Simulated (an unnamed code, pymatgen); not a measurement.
# Simulating diffraction from Be5Ge2

Wanted: positions, intensities and indices of the lines of Be5Ge2. A made-up structure: cell and coordinates come from a r2SCAN relaxation of a made-up starting structure.

Library: pymatgen 2026.9.24; kinematic powder X-ray diffraction, neutral independent atoms without anomalous dispersion, Lorentz-polarisation factor of an unpolarised beam without monochromator.

## Run 1: Mo Kα1 X-rays, λ = 0.7093 Å

File run.py:

```python
from pymatgen.analysis.diffraction.xrd import XRDCalculator
from pymatgen.core import Lattice, Structure

s = Structure.from_spacegroup(
    "R3m", Lattice.hexagonal(3.9571, 17.76081),
    ["Ge", "Ge", "Be", "Be", "Be", "Be", "Be"],
    [[1/3, 2/3, 0.15851],
     [0, 0, 0.0035],
     [1/3, 2/3, 0.28917],
     [0, 0, 0.1324],
     [2/3, 1/3, 0.20586],
     [0, 0, 0.25902],
     [2/3, 1/3, 0.08176]], tol=1e-3)
print(s.composition.formula, "|", len(s), "sites | density %.3f g/cm^3" % s.density)
calc = XRDCalculator(wavelength="MoKa1")
pat = calc.get_pattern(s, two_theta_range=(2, 35))
print("2theta      d       I   hkl x multiplicity")
for tt, d, i, hkls in zip(pat.x, pat.d_hkls, pat.y, pat.hkls):
    if i >= 0.5:
        print("%7.3f %7.4f %7.2f  " % (tt, d, i) + " ".join("(" + " ".join(map(str, h["hkl"])) + ")x%d" % h["multiplicity"] for h in hkls))
```

```console
$ python run.py
```

```text
Be15 Ge6 | 21 sites | density 3.937 g/cm^3
2theta      d       I   hkl x multiplicity
  6.869  5.9203    0.93  (0 0 0 3)x2
 12.738  3.1971  100.00  (1 0 -1 2)x12
 13.762  2.9601   27.86  (0 0 0 6)x2
 15.023  2.7129   72.25  (1 0 -1 4)x12
 16.535  2.4663    2.59  (1 0 -1 5)x12
 20.031  2.0392    3.44  (1 0 -1 7)x12
 20.652  1.9786   48.62  (2 -1 -1 0)x6
 20.706  1.9734    1.02  (0 0 0 9)x2
 21.945  1.8633   37.34  (1 0 -1 8)x12
 24.338  1.6824   17.98  (2 0 -2 2)x12
 24.902  1.6449   33.65  (2 -1 -1 6)x12
 25.636  1.5986   16.53  (2 0 -2 4)x12
 25.995  1.5769   12.51  (1 0 -1 10)x12
 26.570  1.5433    0.67  (2 0 -2 5)x12
 27.728  1.4801    3.57  (0 0 0 12)x2
 28.105  1.4606    1.72  (1 0 -1 11)x12
 28.926  1.4200    1.17  (2 0 -2 7)x12
 29.408  1.3972    2.14  (2 -1 -1 9)x12
 30.313  1.3565   14.26  (2 0 -2 8)x12
 32.127  1.2817   15.04  (3 -1 -2 2)x24
 32.455  1.2691    1.84  (1 0 -1 13)x12
 33.144  1.2434   14.63  (3 -1 -2 4)x24
 33.428  1.2331    5.57  (2 0 -2 10)x12
 33.888  1.2169    0.62  (3 -1 -2 5)x24
 34.686  1.1897    4.94  (1 0 -1 14)x12
 34.824  1.1852   10.19  (2 -1 -1 12)x12
 34.858  1.1841    0.85  (0 0 0 15)x2
```

Run time: 0.87 s on 4 threads of AMD EPYC 9B45 (Zen 5), on a shared host, peak memory 0.24 GiB.

27 lines are printed; the strongest is 012 at 12.74° (d = 3.197 Å).

**Reading.** The cell of run 1 is trigonal, R3m. All indices obey -h+k+l=3n, so the lattice is rhombohedrally centred (R). The space group sets no further condition on zones or rows. Absences alone leave R3, R-3, R32, R3m and R-3m; intensities must choose among them. pymatgen writes hexagonal indices with four numbers and prints one member of each family of equal d, which need not be the member that the centring allows; its multiplicities count absent members too.

[Logs are printed without paths, hosts, clocks, repeated set-up lines and the standing remarks that a program may print on its own settings, such as how far it seeks lower states.]

[A formula made up here can match a known compound.]
